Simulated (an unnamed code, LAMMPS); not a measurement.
# How settings change the result for ionic liquid triethylsulfonium Cl- at 400 K (115 atoms), part 3 of 4

Aim: see how far forces, energy, pressure and gap of ionic liquid triethylsulfonium Cl- at 400 K (115 atoms) move when the settings change, and what each change costs. A setting counts as converged where the r.m.s. difference of forces stays under 1 % of the r.m.s. force.

unnamed code; Kohn-Sham DFT, PBE+D4, PAW (set soft_2), plane waves.

The cell: 30 C, 5 S, 75 H and 5 Cl. The network of contacts between molecules at the start is that of the classical potential that made the cell. The density was typed from a rule of thumb and may lie off the real one at this temperature. Only the Γ point is sampled in the main run, in a cell whose shortest periodic width is 11 Å.

So far. Step 7 (Cutoff 600 eV): Forces differ from the reference by 5.2 meV/Å r.m.s., 0.56 % of their size, within a tolerance of 1 %; the energy by -2.4 meV/atom and the pressure by -0.029 GPa. It took 6.5 s and 9 cycles; the reference's time can't be set against it, since the two runs asked for unlike analyses. Step 8 (Functional revPBE+D4): Forces differ from the reference by 53 meV/Å r.m.s., 5.8 % of their size; the gap by -0.017 eV.

### 9. Spin polarised

Spin is switched on, but no starting moments are typed.

This step: Kohn-Sham DFT, PBE+D4, PAW (set soft_2), plane waves (unnamed code).

File input.yaml:

```yaml
crystal:
  lattice:
    - [10.61446, 0.0, 0.0]
    - [0.0, 10.61446, 0.0]
    - [0.0, 0.0, 10.61446]
  atoms:
    [... the 115 atom lines of step 3 ...]
kpoints:
  mp_grid: { grid: [1, 1, 1] }
hamiltonian:
  xc: pbe
  dispersion: d4
scf:
  occupations: { method: fermi_dirac, width: 0.025 }
  lower_state_search: "off"
output:
  forces: true
  stress: true
  populations: intrinsic
  dos:
    method: { smearing: { sigma: 0.08 } }
    de: 0.1
    projected: { site_lists: { C: [C], Cl: [Cl], H: [H], S: [S] } }
  eigenvalues: true
magnetization:
  spin_polarized: true
```

Launch:

```
> dft run input.yaml --threads 4 --pin off --max-ram 8192MiB --backend cpu --events-out ev --progress --plain --runs-dir out
```

Numbers of over 12 decimals in the logs are rounded to 6 here.

Output:

```text
[...]
Crystal: 115 atoms, lattice volume = 1195.897 Å³
Basis set: ecut = 420 eV, 23439 PW (Γ), exchange–correlation on 144×144×144 points (8 copies of the dense FFT grid, shifted against one another)
Bands: 245, of which v1, the nominal top of the filled ones, is band 130 counted from 1 (129 counted from 0)
Symmetry: 1 space group operations
[...]
k-points: 1
[...]
SCF iter   1: F=—  HF=-18706.260882 eV  |F-HF|=—  |Δ(HF+E_count)|=         —  Δρ=5.71e-2 (↑5.71e-2 ↓5.71e-2)  dr2=1.90e2  dr2_m=0.00e0  M=0.000 μB ∫|m|=0.000 μB  β_m=0.30  ethr=3.10e-3  ⟨swp⟩=6.0  Hψ=1158  notcnv=0  defer=18
[...]
spin=Collinear: Resta preconditioning applied to the charge; magnetization (m = ρ↑ − ρ↓) channel mixes plain (no charge-response kernel on spin).
SCF iter   2: F=—  HF=-18663.633264 eV  |F-HF|=—  |Δ(HF+E_count)|=    4.26e1  Δρ=3.44e-2 (↑3.44e-2 ↓3.44e-2)  dr2=5.67e1  dr2_m=0.00e0  M=0.000 μB ∫|m|=0.000 μB  β_m=0.47  ethr=3.10e-3  ⟨swp⟩=3.0  Hψ=428  notcnv=0  defer=107
SCF iter   3: F=—  HF=-18646.052250 eV  |F-HF|=—  |Δ(HF+E_count)|=    1.76e1  Δρ=1.00e-2 (↑1.00e-2 ↓1.00e-2)  dr2=3.31e0  dr2_m=0.00e0  M=0.000 μB ∫|m|=0.000 μB  β_m=0.61  ethr=3.10e-3  ⟨swp⟩=3.0  Hψ=423  notcnv=0  defer=107
[...]
SCF iter  13: F=—  HF=-18645.401577 eV  |F-HF|=—  |Δ(HF+E_count)|=   1.03e-7  Δρ=1.56e-6 (↑1.56e-6 ↓1.56e-6)  dr2=1.68e-7  dr2_m=0.00e0  M=0.000 μB ∫|m|=0.000 μB  β_m=0.82  ethr=1.66e-9  ⟨swp⟩=2.0  Hψ=268  notcnv=0  defer=105
SCF iter  14: F=-18645.401577 eV  HF=-18645.401577 eV  |F-HF|=9.42e-9  |Δ(HF+E_count)|=   1.70e-7  Δρ=6.15e-7 (↑6.15e-7 ↓6.15e-7)  dr2=2.24e-8  dr2_m=0.00e0  M=0.000 μB ∫|m|=0.000 μB  ethr=3.85e-11  ⟨swp⟩=14.0  Hψ=1614  notcnv=0
SCF 1 converged in 14 iterations: F = -18645.401577 eV  dr2 = 2.24e-8
[...]
SCF converged after 14 iterations
Magnetization: 0.0000 μB (130.0000 up, 130.0000 down)
Absolute magnetization: 0.0000 μB (∫|ρ↑−ρ↓|)
[...]
Per-site moments (μB) at R_I (Å): [(0.0, 0.438454), (0.0, 0.442205), (0.0, 0.745903), (0.0, 0.462809), (0.0, 0.435690), (0.0, 0.436334), (0.0, 0.444772), (0.0, 0.454099), [...]
Free energy (F): -18645.401577 eV
[...]
Internal energy: -18645.401577 eV  (E = F + TS)
E sigma→0 (E₀):  -18645.401577 eV
Fermi energy:    1.573745 eV
[...]
Σ components = -18645.401577   (vs F -18645.401577, Δ=0.00e0)
--- Forces (eV/Å), atoms counted from 1 ---
  atom   1  C     -0.38500560     0.43422876     0.00191064
  atom   2  C      1.19002532    -0.86543694     1.07749755
  atom   3  S     -2.84253634     1.42430218     1.09688769
  atom   4  C     -2.15428273     0.28754104    -1.59914406
[...]
atom 115  Cl    -0.08177307    -0.14963224    -0.22976872
  max |Σ_I F_I| component: 4.53e-5 eV/Å
--- Stress (GPa, compression-positive) ---
        0.576549      -1.463116       0.837543
       -1.463115       0.216882       0.345682
        0.837543       0.345682       0.819916
  P = ⅓ Tr σ = 0.5378 GPa (5.378 kbar)
--- Band table (eV) ---
[...]
--- intrinsic populations: 115 sites ---
  site symbol       q [e]    m [muB]
     0      C      4.4990     0.0000
     1      C      4.4403     0.0000
     2      S      5.3092     0.0000
[...]
114     Cl      7.8635     0.0000
  spilling = 0.000000 (of n_electrons = 260.000000)
```

Elapsed: 6.5 s, on 4 threads of AMD EPYC 9R45, shared host; peak memory 1.8 GiB; 24 s of CPU time.

The program notes that spin was on with no starting moments.

Keys that differ from the reference: magnetization.spin_polarized = true and scf.lower_state_search = "off".

Forces differ from the reference by 0.022 meV/Å r.m.s., 0.0024 % of their size. It took 6.5 s and 14 cycles; the reference's time can't be set against it, since the two runs asked for unlike analyses. The run ended on the unpolarised solution; from a start without moments that doesn't show that none is preferred.

Numbers from this run:

```
free energy                                      : -18645.4016 eV
free energy per atom                             : -162.1339 eV/atom
SCF cycles                                       : 14
pressure                                         : 0.5378 GPa
r.m.s. force component                           : 0.9243 eV/Å
longest force                                    : 4.755 eV/Å
Fermi energy                                     : 1.574 eV
gap (highest filled to lowest empty level) : 1.562 eV
```

Length of the force by element:

```csv
element,coordination,atoms,mean length of the force (eV/Å),spread,least,most
C,all,30,1.89,1.05,0.540,4.75
Cl,all,5,0.287,0.104,0.134,0.413
H,all,75,1.03,0.539,0.190,2.36
S,all,5,3.19,0.402,2.61,3.83
```

Intrinsic-atomic-orbital charges by element:

```
element  coordination  atoms  mean charge (e)  spread   least    most
      C           all     30           -0.457  0.0689  -0.556  -0.332
     Cl           all      5           -0.854  0.0115  -0.872  -0.843
      H           all     75            0.194   0.023   0.116   0.242
      S           all      5            0.685  0.0277   0.634   0.716
```

Density of states as counts of states in windows of 1 eV (from the Fermi level), total and the larger projections:

```
from (eV)  to (eV)  total up  total down   C p   H s  Cl p  S p
      -10       -9       4.4         4.4   5.2   1.9   0.0  1.4
       -9       -8      13.2        13.2  16.0   5.7   0.0  3.5
       -8       -7      10.7        10.7  14.2   5.3   0.0  1.1
       -7       -6      14.3        14.3  18.2   7.3   0.0  2.0
       -6       -5      20.9        20.9  23.4  13.2   0.1  4.3
       -5       -4      11.5        11.5  12.0   7.7   0.1  2.8
       -4       -2       0.0         0.0   0.0   0.0   0.0  0.0
       -2       -1      11.1        11.1   0.3   0.2  21.3  0.1
       -1        0       3.9         3.9   0.1   0.0   7.5  0.0
        0        1       1.7         1.7   1.1   0.2   0.0  1.2
        1        2       6.7         6.7   4.1   1.0   0.1  4.7
        2        3       2.4         2.4   1.2   0.9   0.0  1.1
        3        4       9.4         9.4   4.6   5.5   0.1  1.2
        4        5      13.4        13.4   4.9   9.2   0.2  0.7
```

The curve was stored every 0.10 eV, coarse against its broadening of 0.08 eV, so these counts are rough.

Between -20 and -10 eV lie 80 more states.

The levels nearest the highest filled one (over half full), pooled over k-points and spins:

```csv
level less the highest filled one (eV),occupation
-0.177,1
-0.177,1
-0.158,1
-0.158,1
0,1
0,1
1.56,0
1.56,0
1.77,0
1.77,0
1.86,0
1.86,0
```

### 10. A run with a doubtful setting

A doubtful change is made on purpose, to see how the program answers.

File input.yaml:

```yaml
crystal:
  lattice:
    - [10.61446, 0.0, 0.0]
    - [0.0, 10.61446, 0.0]
    - [0.0, 0.0, 10.61446]
  atoms:
    - { symbol: C, position: [0.44482, 0.42683, 0.90034], spin: 2.0 }
    - { symbol: C, position: [0.30565, 0.45746, 0.87493] }
    - { symbol: S, position: [0.27702, 0.44918, 0.7072] }
    - { symbol: C, position: [0.09653, 0.44823, 0.71569] }
    - { symbol: C, position: [0.02634, 0.54088, 0.8019] }
    - { symbol: C, position: [0.3018, 0.61534, 0.6609] }
    - { symbol: C, position: [0.32968, 0.63017, 0.52272] }
    - { symbol: H, position: [0.46537, 0.40834, 0.0003] }
    - { symbol: H, position: [0.51192, 0.49873, 0.86401] }
    - { symbol: H, position: [0.45614, 0.33699, 0.85758] }
    - { symbol: H, position: [0.28549, 0.54725, 0.91654] }
    - { symbol: H, position: [0.24709, 0.38448, 0.92129] }
    - { symbol: H, position: [0.05307, 0.35272, 0.72841] }
    - { symbol: H, position: [0.05634, 0.47611, 0.61853] }
    - { symbol: H, position: [0.03474, 0.63697, 0.77691] }
    - { symbol: H, position: [0.04244, 0.52858, 0.90324] }
    - { symbol: H, position: [0.92804, 0.52565, 0.79927] }
    - { symbol: H, position: [0.22882, 0.68174, 0.69636] }
    - { symbol: H, position: [0.38371, 0.642, 0.71101] }
    - { symbol: H, position: [0.4062, 0.69852, 0.50104] }
    - { symbol: H, position: [0.24618, 0.65308, 0.4696] }
    - { symbol: H, position: [0.36528, 0.53413, 0.49707] }
    - { symbol: C, position: [0.68826, 0.47132, 0.36884] }
    - { symbol: C, position: [0.62515, 0.58252, 0.32928] }
    - { symbol: S, position: [0.598, 0.57494, 0.15944] }
    - { symbol: C, position: [0.56139, 0.74492, 0.16662] }
    - { symbol: C, position: [0.42649, 0.75856, 0.22027] }
    - { symbol: C, position: [0.75976, 0.60454, 0.09867] }
    - { symbol: C, position: [0.81532, 0.4694, 0.08927] }
    - { symbol: H, position: [0.66442, 0.39012, 0.31152] }
    - { symbol: H, position: [0.79014, 0.4789, 0.35805] }
    - { symbol: H, position: [0.66336, 0.4576, 0.46589] }
    - { symbol: H, position: [0.52459, 0.57326, 0.37585] }
    - { symbol: H, position: [0.67696, 0.67148, 0.35256] }
    - { symbol: H, position: [0.62514, 0.80183, 0.23228] }
    - { symbol: H, position: [0.56254, 0.77707, 0.07484] }
    - { symbol: H, position: [0.38187, 0.84462, 0.18747] }
    - { symbol: H, position: [0.36958, 0.6867, 0.17803] }
    - { symbol: H, position: [0.41196, 0.73584, 0.32352] }
    - { symbol: H, position: [0.76372, 0.65461, 0.00876] }
    - { symbol: H, position: [0.81965, 0.65934, 0.16438] }
    - { symbol: H, position: [0.89758, 0.47, 0.03391] }
    - { symbol: H, position: [0.83152, 0.42144, 0.17559] }
    - { symbol: H, position: [0.73918, 0.41594, 0.0412] }
    - { symbol: C, position: [0.5232, 0.0513, 0.84869] }
    - { symbol: C, position: [0.6044, 0.97639, 0.76406] }
    - { symbol: S, position: [0.69686, 0.86391, 0.87007] }
    - { symbol: C, position: [0.82362, 0.97647, 0.90158] }
    - { symbol: C, position: [0.92249, 0.90619, 0.98415] }
    - { symbol: C, position: [0.76662, 0.77795, 0.73969] }
    - { symbol: C, position: [0.66629, 0.6835, 0.69588] }
    - { symbol: H, position: [0.43804, 0.07392, 0.79694] }
    - { symbol: H, position: [0.50017, 0.99649, 0.92763] }
    - { symbol: H, position: [0.56892, 0.13667, 0.86804] }
    - { symbol: H, position: [0.54708, 0.91575, 0.70096] }
    - { symbol: H, position: [0.67445, 0.03728, 0.70993] }
    - { symbol: H, position: [0.79291, 0.05577, 0.95742] }
    - { symbol: H, position: [0.86679, 0.01998, 0.82386] }
    - { symbol: H, position: [0.00644, 0.95659, 0.99963] }
    - { symbol: H, position: [0.89175, 0.87048, 0.07757] }
    - { symbol: H, position: [0.94666, 0.82668, 0.92389] }
    - { symbol: H, position: [0.79135, 0.84565, 0.66711] }
    - { symbol: H, position: [0.8496, 0.72087, 0.7606] }
    - { symbol: H, position: [0.62734, 0.64541, 0.78308] }
    - { symbol: H, position: [0.70408, 0.60434, 0.64048] }
    - { symbol: H, position: [0.58754, 0.72953, 0.64614] }
    - { symbol: C, position: [0.08537, 0.95392, 0.29578] }
    - { symbol: C, position: [0.12439, 0.97124, 0.42631] }
    - { symbol: S, position: [0.07273, 0.11331, 0.50047] }
    - { symbol: C, position: [0.89297, 0.11404, 0.48271] }
    - { symbol: C, position: [0.84439, 0.18807, 0.3649] }
    - { symbol: C, position: [0.06949, 0.05714, 0.66092] }
    - { symbol: C, position: [0.20449, 0.07782, 0.71529] }
    - { symbol: H, position: [0.11209, 0.03603, 0.2372] }
    - { symbol: H, position: [0.98707, 0.9456, 0.28568] }
    - { symbol: H, position: [0.13112, 0.8709, 0.24906] }
    - { symbol: H, position: [0.22565, 0.97816, 0.44224] }
    - { symbol: H, position: [0.09127, 0.89217, 0.48459] }
    [... 31 atom lines left out ...]
    - { symbol: H, position: [0.19626, 0.58943, 0.25195] }
    - { symbol: Cl, position: [0.95719, 0.67527, 0.48533] }
    - { symbol: Cl, position: [0.24374, 0.80598, 0.95196] }
    - { symbol: Cl, position: [0.02897, 0.21076, 0.01988] }
    - { symbol: Cl, position: [0.52929, 0.95428, 0.43846] }
    - { symbol: Cl, position: [0.73948, 0.33851, 0.77628] }
kpoints:
  mp_grid: { grid: [1, 1, 1] }
hamiltonian:
  xc: pbe
  dispersion: d4
scf:
  occupations: { method: fermi_dirac, width: 0.025 }
  max_iter: 80
output:
  forces: true
```

Output:

```text
Error: inconsistent input (magnetization.spin_polarized): false but per-atom `spin:`, `per_species`, `initial_magnetization`, `magnetic_field`, or `spin_locking` is set
```

Elapsed: 0.02 s, on 4 threads; peak memory 0.045 GiB.

The run ended with an error.

The program's message: “Error: inconsistent input (magnetization.spin_polarized): false but per-atom `spin:`, `per_species`, `initial_magnetization`, `magnetic_field`, or `spin_locking` is set”

The fault in the input: a moment without spin polarisation (crystal.atoms[0].spin = 2.0 and starting moments = "other"). The fix is to switch spin polarisation on, or take the moment out.

### 11. Other settings

Changed here: basis.ecutwfc = "250 eV", scf.lower_state_search = "light" and total_charge = 1.

File input.yaml:

```yaml
crystal:
  lattice:
    - [10.61446, 0.0, 0.0]
    - [0.0, 10.61446, 0.0]
    - [0.0, 0.0, 10.61446]
  atoms:
    [... the 115 atom lines of step 3 ...]
kpoints:
  mp_grid: { grid: [1, 1, 1] }
hamiltonian:
  xc: pbe
  dispersion: d4
scf:
  occupations: { method: fermi_dirac, width: 0.025 }
  lower_state_search: light
output:
  forces: true
  stress: true
  populations: true
  dos:
    method: { smearing: { sigma: 0.15 } }
    de: 0.1
    projected: { site_lists: { C: [C], Cl: [Cl], H: [H], S: [S] } }
  eigenvalues: true
basis:
  ecutwfc: "250 eV"
total_charge: 1
```

Output:

```text
Warning: basis.ecutwfc = 250 eV is below the records' recommended 420 eV, and the density's cutoff is lower with it unless basis.ecutrho_ratio is high enough to keep the records' density cutoff: compare with a run at a higher cutoff
[...]
Crystal: 115 atoms, lattice volume = 1195.897 Å³
Basis set: ecut = 250 eV, 10827 PW (Γ), exchange–correlation on 120×120×120 points (8 copies of the dense FFT grid, shifted against one another)
Bands: 245, of which v1, the nominal top of the filled ones, is band 130 counted from 1 (129 counted from 0)
Symmetry: 1 space group operations
[...]
k-points: 1
[...]
SCF iter   1: F=—  HF=-18624.623699 eV  |F-HF|=—  |Δ(HF+E_count)|=         —  Δρ=1.61e-2  dr2=3.20e0  ethr=1.77e-3  ⟨swp⟩=6.0  Hψ=1164  notcnv=0  defer=28
[...]
SCF iter  19: F=-18624.651562 eV  HF=-18624.651562 eV  |F-HF|=2.24e-8  |Δ(HF+E_count)|=   1.52e-8  Δρ=1.26e-6  dr2=4.50e-8  ethr=3.86e-11  ⟨swp⟩=12.0  Hψ=1376  notcnv=0
SCF 1 converged in 19 iterations: F = -18624.651562 eV  dr2 = 4.50e-8
[...]
SCF converged after 19 iterations
Free energy (F): -18624.651562 eV
[...]
Internal energy: -18624.568786 eV  (E = F + TS)
E sigma→0 (E₀):  -18624.610174 eV
Entropy (-TS):   -0.082776 eV (-0.720 meV/atom)
Fermi energy:    0.028786 eV
[...]
--- Forces (eV/Å), atoms counted from 1 ---
  atom   1  C     -0.13416454     0.32652711     0.01494222
  atom   2  C      0.93218950    -0.71611141     0.85845246
  atom   3  S     -2.88025177     1.44077398     1.04746342
  atom   4  C     -1.69670584     0.18452898    -1.64695255
  atom   5  C      1.40326983    -0.61592335     1.23594398
  atom   6  C     -0.60494021     0.50995008     0.44861284
  atom   7  C      0.70268982    -1.08050586    -0.55057850
  atom   8  H     -0.27153018     0.40061024     0.07416348
  atom   9  H     -0.18797444    -0.45350798     0.01261815
  atom  10  H      1.04298411    -1.00024211    -0.73878318
  atom  11  H     -0.80611691     1.19405354    -0.17788276
  atom  12  H     -0.29353031    -0.01338219    -0.36904697
  atom  13  H      1.05810933     0.05795001     0.33235063
  atom  14  H      1.10024346    -0.17324712     0.49512982
[...]
atom 114  Cl    -0.04598785     0.15757738     0.08160323
  atom 115  Cl     0.05256318    -0.16004812    -0.11461446
  max |Σ_I F_I| component: 4.15e-5 eV/Å
--- Stress (GPa, compression-positive) ---
        1.962308      -1.491495       0.804585
       -1.491494       1.603238       0.353044
        0.804585       0.353044       2.267338
  P = ⅓ Tr σ = 1.9443 GPa (19.443 kbar)
--- Band table (eV) ---
[...]
--- Löwdin populations: 115 sites ---
  site symbol       q [e]
     0      C      4.4390
     1      C      4.3641
     2      S      5.2605
[...]
114     Cl      7.6125
  spilling = 0.012661 (of n_electrons = 259.000000)
```

It took 3.5 s on 4 threads; peak memory 0.82 GiB; 13 s of CPU time.

The program notes that the cutoff lies under the one recommended for these potentials.

Forces differ from the reference by 142 meV/Å r.m.s., 15 % of their size. The model changes along with numerical settings, so these numbers mix the two.

### 12. All settings compared

Differences are against the plane-wave reference (Kohn-Sham DFT, PBE+D4, PAW (set soft_2), plane waves), whose r.m.s. force component is 0.924 eV/Å. Energies are set beside the reference only for runs with its functional, potentials and electron count. The program adds a Pulay correction for the finite basis to its stress, so pressure follows the cutoff otherwise than in a code without one. Times are for 4 threads of AMD EPYC 9R45, shared host. The reference's time includes ELF and grids, which some other runs skip.

```csv
run,"Δ force, r.m.s. (meV/Å)",share of r.m.s. force (%),Δ energy (meV/atom),Δ pressure (GPa),Δ gap (eV),cycles,time,host memory (GiB)
reference,-,-,-,-,-,9,4.5 s,1.3
dispersion D3(BJ)+ATM,2.65,0.287,-,-0.0496,0,9,4.2 s,1.3
functional PBE0+D4,147,15.9,-,-1.73,2.16,16,39 s,2.5
k-mesh 2×2×2,4.34,0.470,0.149,0.0022,-0.0417,9,23 s,6.0
cutoff 600 eV,5.18,0.561,-2.41,-0.029,-2.0e-4,9,6.5 s,2.0
functional revPBE+D4,53.4,5.78,-,0.0135,-0.0172,9,4.3 s,1.3
spin polarised §,0.022,0.0024,0,0,0,14,6.5 s,1.8
"basis.ecutwfc = "250 eV", scf.lower_state_search = "light" and total_charge = 1",142,15.4,-,-,-,19,3.5 s,0.82
```

§ No starting moments were typed, so this run doesn't test for magnetism.

(Continued in part 4 of 4.)

[Logs are printed without paths, hosts, clocks, repeated set-up lines and the standing remarks that a program may print on its own settings, such as how far it seeks lower states.]

[Hosts, paths, dates, database ids (printed as entryN), source tags and the programs' standing remarks are cut or masked in the printed files.]
